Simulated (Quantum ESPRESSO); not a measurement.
# AlNi3: valence-band photoemission, part 8 of 20

Aim: the valence spectrum of AlNi3 from He I to hard X-rays, and which orbitals make each feature.

Quantum ESPRESSO 7.5; DFT, PBE, plane waves, ultrasoft GBRV pseudopotentials, scalar-relativistic (the session's first sound run).

So far. Step 4 (Projected DOS and spectra): At the Fermi level the DOS is 3.47 states/eV a cell, and on the broadened curves Ni 3d holds 87 % of the total there. Step 5 (The base run: bands): Of the bands kept, 8 cross the Fermi level on this path, both spins counted.

### 9. With LDA: bands

Level of this step: DFT, LDA, plane waves, ultrasoft GBRV pseudopotentials, scalar-relativistic (Quantum ESPRESSO).

The bands are solved at chosen points on the fixed potential.

bands.in reads:

```
&control
  calculation = 'bands'
  prefix = 'pes'
  outdir = './tmp'
  pseudo_dir = './pp'
  verbosity = 'high'
/
&system
  ibrav = 0
  nat = 4
  ntyp = 2
  ecutwfc = 40.0
  ecutrho = 200.0
  occupations = 'smearing'
  nbnd = 42
  smearing = 'fd'
  degauss = 0.00367
  nspin = 2
  starting_magnetization(1) = 0.056
/
&electrons
  conv_thr = 2.4e-08
  mixing_beta = 0.3
  electron_maxstep = 120
  diago_full_acc = .true.
/
ATOMIC_SPECIES
Ni 58.6934 ni_lda_v1.4.uspp.F.UPF
Al 26.9815 al_lda_v1.uspp.F.UPF
CELL_PARAMETERS angstrom
 3.523054727 0.000000000 0.000000000
 0.000000000 3.523054727 0.000000000
 0.000000000 0.000000000 3.523054727
ATOMIC_POSITIONS crystal
Ni 0.500000000 0.500000000 0.000000000
Ni 0.500000000 0.000000000 0.500000000
Ni 0.000000000 0.500000000 0.500000000
Al 0.000000000 0.000000000 0.000000000
K_POINTS crystal
92
 0.00000000 0.00000000 0.00000000 1
 0.00000000 0.03333333 0.00000000 1
 0.00000000 0.06666667 0.00000000 1
 0.00000000 0.10000000 0.00000000 1
 0.00000000 0.13333333 0.00000000 1
 0.00000000 0.16666667 0.00000000 1
 ! [... 84 more points ...]
 0.50000000 0.50000000 0.03333333 1
 0.50000000 0.50000000 0.00000000 1
```

The run is started by

```bash
OMP_NUM_THREADS=1 mpirun -n 4 pw.x -nk 4 -in bands.in > bands.out
```

What it wrote:

```text
[banner, memory and clock lines left out]
Program PWSCF v.7.5 starts

          URL

     Atomic positions and unit cell read from directory:
     ./tmp/pes.save/

     Message from routine setup:
     using ibrav=0 with symmetry is DISCOURAGED, use correct ibrav instead

     G-vector sticks info

     bravais-lattice index     =            0
     lattice parameter (alat)  =       6.6576  a.u.
     unit-cell volume          =     295.0902 (a.u.)^3
     number of atoms/cell      =            4
     number of atomic types    =            2
     number of electrons       =        57.00
     number of Kohn-Sham states=           42
     kinetic-energy cutoff     =      40.0000  Ry
     charge density cutoff     =     200.0000  Ry
     Exchange-correlation= SLA  PZ   NOGX NOGC
                           (   1   1   0   0   0   0   0)

     celldm(1)=   6.657609  celldm(2)=   0.000000  celldm(3)=   0.000000
     celldm(4)=   0.000000  celldm(5)=   0.000000  celldm(6)=   0.000000

     crystal axes: (cart. coord. in units of alat)
               a(1) = (   1.000000   0.000000   0.000000 )
               a(2) = (   0.000000   1.000000   0.000000 )
               a(3) = (   0.000000   0.000000   1.000000 )

     reciprocal axes: (cart. coord. in units 2 pi/alat)
               b(1) = (  1.000000  0.000000  0.000000 )
               b(2) = (  0.000000  1.000000  0.000000 )
               b(3) = (  0.000000  0.000000  1.000000 )

     PseudoPot. # 1 for Ni read from file:
     ./pp/ni_lda_v1.4.uspp.F.UPF
     Pseudo is Ultrasoft + core correction, Zval = 18.0
     Generated by new atomic code, or converted to UPF format
     Using radial grid of  865 points,  6 beta functions with:
                l(1) =   0
                l(2) =   0
                l(3) =   1
                l(4) =   1
                l(5) =   2
                l(6) =   2
     Q(r) pseudized with 10 coefficients,  rinner =    0.980   0.980   0.980
                                                       0.980   0.980

     PseudoPot. # 2 for Al read from file:
     ./pp/al_lda_v1.uspp.F.UPF
     Pseudo is Ultrasoft + core correction, Zval =  3.0
     Generated by new atomic code, or converted to UPF format
     Using radial grid of  893 points,  3 beta functions with:
                l(1) =   0
                l(2) =   1
                l(3) =   2
     Q(r) pseudized with  8 coefficients,  rinner =    0.900   0.900   0.900
                                                       0.900   0.900

     atomic species   valence    mass     pseudopotential
     Ni               18.00    58.69340     Ni( 1.00)
     Al                3.00    26.98150     Al( 1.00)

     Starting magnetic structure
     atomic species   magnetization
     Ni              0.056
     Al              0.000

     48 Sym. Ops., with inversion, found

                                    s                        frac. trans.

      isym =  1     identity

 cryst.   s( 1) = (     1          0          0      )
                  (     0          1          0      )
                  (     0          0          1      )

 cart.    s( 1) = (  1.0000000  0.0000000  0.0000000 )
                  (  0.0000000  1.0000000  0.0000000 )
                  (  0.0000000  0.0000000  1.0000000 )

      isym =  2     180 deg rotation - cart. axis [0,0,1]

 cryst.   s( 2) = (    -1          0          0      )
                  (     0         -1          0      )
                  (     0          0          1      )

 cart.    s( 2) = ( -1.0000000  0.0000000  0.0000000 )
                  (  0.0000000 -1.0000000  0.0000000 )
                  (  0.0000000  0.0000000  1.0000000 )

      isym =  3     180 deg rotation - cart. axis [0,1,0]

 cryst.   s( 3) = (    -1          0          0      )
                  (     0          1          0      )
                  (     0          0         -1      )

 cart.    s( 3) = ( -1.0000000  0.0000000  0.0000000 )
                  (  0.0000000  1.0000000  0.0000000 )
                  (  0.0000000  0.0000000 -1.0000000 )

      isym =  4     180 deg rotation - cart. axis [1,0,0]

 cryst.   s( 4) = (     1          0          0      )
                  (     0         -1          0      )
                  (     0          0         -1      )

 cart.    s( 4) = (  1.0000000  0.0000000  0.0000000 )
                  (  0.0000000 -1.0000000  0.0000000 )
                  (  0.0000000  0.0000000 -1.0000000 )

      isym =  5     180 deg rotation - cart. axis [1,1,0]

 cryst.   s( 5) = (     0          1          0      )
[...]
cart.    s( 5) = (  0.0000000  1.0000000  0.0000000 )
[...]
isym =  6     180 deg rotation - cart. axis [1,-1,0]

 cryst.   s( 6) = (     0         -1          0      )
[...]
cart.    s( 6) = (  0.0000000 -1.0000000  0.0000000 )
[...]
isym =  7      90 deg rotation - cart. axis [0,0,-1]

 cryst.   s( 7) = (     0         -1          0      )
[...]
cart.    s( 7) = (  0.0000000  1.0000000  0.0000000 )
[...]
isym =  8      90 deg rotation - cart. axis [0,0,1]

 cryst.   s( 8) = (     0          1          0      )
[...]
cart.    s( 8) = (  0.0000000 -1.0000000  0.0000000 )
[...]
isym =  9     180 deg rotation - cart. axis [1,0,1]

 cryst.   s( 9) = (     0          0          1      )
[...]
cart.    s( 9) = (  0.0000000  0.0000000  1.0000000 )
[...]
isym = 10     180 deg rotation - cart. axis [-1,0,1]

 cryst.   s(10) = (     0          0         -1      )
[...]
cart.    s(10) = (  0.0000000  0.0000000 -1.0000000 )
[...]
isym = 11      90 deg rotation - cart. axis [0,1,0]

 cryst.   s(11) = (     0          0         -1      )
[...]
cart.    s(11) = (  0.0000000  0.0000000  1.0000000 )
[...]
isym = 12      90 deg rotation - cart. axis [0,-1,0]

 cryst.   s(12) = (     0          0          1      )
[...]
cart.    s(12) = (  0.0000000  0.0000000 -1.0000000 )
[...]
isym = 13     180 deg rotation - cart. axis [0,1,1]

 cryst.   s(13) = (    -1          0          0      )
[...]
cart.    s(13) = ( -1.0000000  0.0000000  0.0000000 )
[...]
isym = 14     180 deg rotation - cart. axis [0,1,-1]

 cryst.   s(14) = (    -1          0          0      )
[...]
cart.    s(14) = ( -1.0000000  0.0000000  0.0000000 )
[...]
isym = 15      90 deg rotation - cart. axis [-1,0,0]

[...]
k(   13) = (   0.0000000   0.4000000   0.0000000), wk =   0.0108696
        k(   14) = (   0.0000000   0.4333333   0.0000000), wk =   0.0108696
        k(   15) = (   0.0000000   0.4666667   0.0000000), wk =   0.0108696
        k(   16) = (   0.0000000   0.5000000   0.0000000), wk =   0.0108696
[...]
cryst. coord.
[...]
k(   85) = (   0.5000000   0.5000000   0.2333333), wk =   0.0108696
        k(   86) = (   0.5000000   0.5000000   0.2000000), wk =   0.0108696
        k(   87) = (   0.5000000   0.5000000   0.1666667), wk =   0.0108696
        k(   88) = (   0.5000000   0.5000000   0.1333333), wk =   0.0108696
        k(   89) = (   0.5000000   0.5000000   0.1000000), wk =   0.0108696
        k(   90) = (   0.5000000   0.5000000   0.0666667), wk =   0.0108696
        k(   91) = (   0.5000000   0.5000000   0.0333333), wk =   0.0108696
        k(   92) = (   0.5000000   0.5000000   0.0000000), wk =   0.0108696

     Dense  grid:    13997 G-vectors     FFT dimensions: (  30,  30,  30)

     Smooth grid:    10059 G-vectors     FFT dimensions: (  27,  27,  27)

     Dynamical RAM for                 wfc:       0.81 MB

     Dynamical RAM for     wfc (w. buffer):       0.81 MB

     Dynamical RAM for           str. fact:       0.43 MB

     Dynamical RAM for           local pot:       0.00 MB

     Dynamical RAM for          nlocal pot:       1.21 MB

     Dynamical RAM for                qrad:       2.27 MB

     Dynamical RAM for          rho,v,vnew:       2.52 MB

     Dynamical RAM for           G-vectors:       0.88 MB

     Dynamical RAM for          h,s,v(r/c):       0.32 MB

     Dynamical RAM for          <psi|beta>:       0.04 MB

     Dynamical RAM for                 psi:       1.62 MB

     Dynamical RAM for                hpsi:       1.62 MB

     Dynamical RAM for                spsi:       1.62 MB

     Dynamical RAM for      wfcinit/wfcrot:       1.66 MB

     Dynamical RAM for           addusdens:      10.46 MB

     Check: negative core charge=   -0.000024
     Generating pointlists ...
     new r_m :   0.2917 (alat units)  1.9419 (a.u.) for type    1
     new r_m :   0.2917 (alat units)  1.9419 (a.u.) for type    2

     The potential is recalculated from file :
     ./tmp/pes.save/charge-density

     Starting wfcs are   43 randomized atomic wfcs

     Band Structure Calculation
     Davidson diagonalization with overlap

     Computing kpt #:     1  of    46 on this pool

     Computing kpt #:     2  of    46 on this pool

     Computing kpt #:     3  of    46 on this pool

     Computing kpt #:     4  of    46 on this pool

     Computing kpt #:     5  of    46 on this pool

     Computing kpt #:     6  of    46 on this pool

     Computing kpt #:     7  of    46 on this pool

     Computing kpt #:     8  of    46 on this pool

     Computing kpt #:     9  of    46 on this pool

     Computing kpt #:    10  of    46 on this pool

     Computing kpt #:    11  of    46 on this pool

     Computing kpt #:    12  of    46 on this pool

     Computing kpt #:    13  of    46 on this pool

     Computing kpt #:    14  of    46 on this pool

     Computing kpt #:    15  of    46 on this pool

     Computing kpt #:    16  of    46 on this pool

[...]
Computing kpt #:    39  of    46 on this pool

     Computing kpt #:    40  of    46 on this pool

     Computing kpt #:    41  of    46 on this pool

     Computing kpt #:    42  of    46 on this pool

     Computing kpt #:    43  of    46 on this pool

     Computing kpt #:    44  of    46 on this pool

     Computing kpt #:    45  of    46 on this pool

     Computing kpt #:    46  of    46 on this pool

     ethr =  4.21E-11,  avg # of iterations = 22.0

     End of band structure calculation

 ------ SPIN UP ------------

          k = 0.0000 0.0000 0.0000 (  1237 PWs)   bands (ev):

   -86.5087 -86.4737 -86.4737 -47.3939 -47.3939 -47.3939 -47.3193 -47.3193
   -47.3193 -47.2340 -47.2340 -47.2340   5.6032  11.3081  12.0422  12.0422
    12.4216  12.4216  12.4216  14.4250  14.4250  14.4250  15.2696  15.2696
    15.6227  15.8638  15.8638  15.8638  16.6699  16.6699  16.6699  22.5791
    22.5791  23.2871  28.1177  28.1177  28.1177  29.9353  29.9353  29.9353
    30.9840  30.9840

          k = 0.0000 0.0333 0.0000 (  1269 PWs)   bands (ev):

   -86.5087 -86.4739 -86.4738 -47.3940 -47.3940 -47.3939 -47.3197 -47.3196
   -47.3196 -47.2345 -47.2343 -47.2343   5.6171  11.3125  12.0335  12.0505
    12.4232  12.4232  12.4243  14.4153  14.4153  14.4202  15.2610  15.2691
    15.6157  15.8100  15.8100  15.8610  16.6076  16.7379  16.7379  22.5774
    22.6368  23.3245  28.0691  28.0691  28.0751  29.7345  29.7345  29.8695
    30.9828  31.2671

          k = 0.0000 0.0667 0.0000 (  1269 PWs)   bands (ev):

   -86.5084 -86.4741 -86.4738 -47.3934 -47.3934 -47.3929 -47.3198 -47.3198
   -47.3197 -47.2358 -47.2348 -47.2348   5.6591  11.3266  12.0085  12.0775
    12.4302  12.4302  12.4343  14.3908  14.3908  14.4090  15.2363  15.2696
    15.5997  15.6931  15.6931  15.8609  16.4346  16.9085  16.9085  22.5743
    22.7712  23.4652  27.8959  27.8959  27.9526  29.4483  29.4483  29.6834
    30.9806  31.8282

          k = 0.0000 0.1000 0.0000 (  1273 PWs)   bands (ev):

   -86.5080 -86.4746 -86.4738 -47.3922 -47.3922 -47.3915 -47.3202 -47.3202
[...]
30.9771  32.4696

          k = 0.0000 0.1333 0.0000 (  1273 PWs)   bands (ev):

[...]
30.9723  33.1419

          k = 0.0000 0.1667 0.0000 (  1273 PWs)   bands (ev):

[...]
30.9664  33.8191

          k = 0.0000 0.2000 0.0000 (  1277 PWs)   bands (ev):

[...]
30.9597  34.4691

          k = 0.0000 0.2333 0.0000 (  1269 PWs)   bands (ev):

[...]
30.9524  35.0267

          k = 0.0000 0.2667 0.0000 (  1269 PWs)   bands (ev):

[...]
30.9448  35.3592

          k = 0.0000 0.3000 0.0000 (  1262 PWs)   bands (ev):

[...]
30.9372  35.3450

          k = 0.0000 0.3333 0.0000 (  1246 PWs)   bands (ev):

[...]
30.9300  35.0598

          k = 0.0000 0.3667 0.0000 (  1246 PWs)   bands (ev):

[...]
31.0741  34.6478

          k = 0.0000 0.4000 0.0000 (  1242 PWs)   bands (ev):

[...]
31.4625  34.1876

          k = 0.0000 0.4333 0.0000 (  1246 PWs)   bands (ev):

[...]
31.8735  33.7134

          k = 0.0000 0.4667 0.0000 (  1238 PWs)   bands (ev):

[...]
k = 0.0000 0.5000 0.0000 (  1238 PWs)   bands (ev):

[...]
32.8588  33.9523

          k = 0.3667 0.5000 0.0000 (  1256 PWs)   bands (ev):

[...]
33.7428  34.2041

          k = 0.4000 0.5000 0.0000 (  1262 PWs)   bands (ev):

[...]
34.4892  34.5683

          k = 0.4333 0.5000 0.0000 (  1266 PWs)   bands (ev):

[...]
34.8278  35.1913

          k = 0.4667 0.5000 0.0000 (  1258 PWs)   bands (ev):

[...]
35.2417  35.5037

          k = 0.5000 0.5000 0.0000 (  1260 PWs)   bands (ev):

[...]
35.5900  35.5900

          k = 0.4667 0.4667 0.0000 (  1256 PWs)   bands (ev):

[...]
12.5893  13.0712  13.2281  13.2535  13.7807  13.8363  14.4099  14.4690
    14.5035  14.6217  14.8514  14.9150  15.2707  16.7714  16.8643  23.6136
    24.1772  24.3898  24.5854  27.0238  27.4393  27.5611  27.8926  31.8302
    34.8160  35.7921

          k = 0.4333 0.4333 0.0000 (  1266 PWs)   bands (ev):

   -86.4890 -86.4849 -86.4822 -47.3948 -47.3541 -47.3364 -47.3337 -47.3303
   -47.3269 -47.2815 -47.2701 -47.2252   9.5837  10.8010  10.9178  12.4987
    12.5936  13.0599  13.1727  13.2690  13.7022  13.9103  14.4190  14.4395
    14.5433  14.6937  14.8361  14.9778  15.3000  16.7785  17.1461  23.0203
    24.2486  24.2745  24.9169  26.8230  27.5877  27.8198  28.4582  31.2006
    33.7531  35.8084

          k = 0.4000 0.4000 0.0000 (  1266 PWs)   bands (ev):

[... further rows ...]
```

Elapsed: 19 s, on 4 MPI ranks of Arm Neoverse V2, shared host.

The electronic bands at the labelled points (eV, zero at the Fermi level; # counts the bands kept):

```
          point  up #14  up #15  up #18  up #19  down #13  down #15  down #16  down #17
              Γ    0.06    0.06    0.86    0.86      0.01      0.30      0.30      0.86
0.47 of the way   -0.59   -0.56    2.51    2.51     -0.55     -0.38     -0.23      0.30
              X   -1.19   -1.03    5.66    5.66     -1.00     -0.85     -0.29      0.30
0.47 of the way   -1.04   -0.68    2.60    2.76     -0.88     -0.51     -0.49     -0.15
              M   -1.22   -0.95    0.96    0.96     -1.15     -0.79     -0.68     -0.42
0.47 of the way   -0.76   -0.75    1.06    4.16     -0.85     -0.58     -0.10      0.07
              Γ    0.06    0.06    0.86    0.86      0.01      0.30      0.30      0.86
0.47 of the way   -0.87   -0.87    1.43    1.43     -0.90     -0.70      0.14      0.70
              R   -1.06   -1.06   -0.15   -0.15     -1.16     -0.90     -0.20      0.07
0.47 of the way   -0.98   -0.87    1.55    1.89     -0.83     -0.70     -0.47     -0.01
              X   -1.19   -1.03    5.66    5.66     -1.00     -0.85     -0.29      0.30
      jump to R   -1.06   -1.06   -0.15   -0.15     -1.16     -0.90     -0.20      0.07
0.47 of the way   -1.01   -0.80    0.50    0.50     -0.92     -0.70     -0.58     -0.17
              M   -1.22   -0.95    0.96    0.96     -1.15     -0.79     -0.68     -0.42
```

Of the bands kept, 11 cross the Fermi level on this path, both spins counted.

[end of part 8 of 20]

[Logs are printed without paths, hosts, clocks, repeated set-up lines and the standing remarks that a program may print on its own settings, such as how far it seeks lower states.]

[Hosts, paths, dates, database ids (printed as entryN), source tags and the programs' standing remarks are cut or masked in the printed files.]

[Maps of the electrostatic potential energy from the unnamed code leave out the sawtooth potential of an applied field or a dipole correction, so their vacuum need not be flat; work functions include it.]

[Peak lists hold at most the 14 tallest peaks of each spectrum; further lines can be left out.]
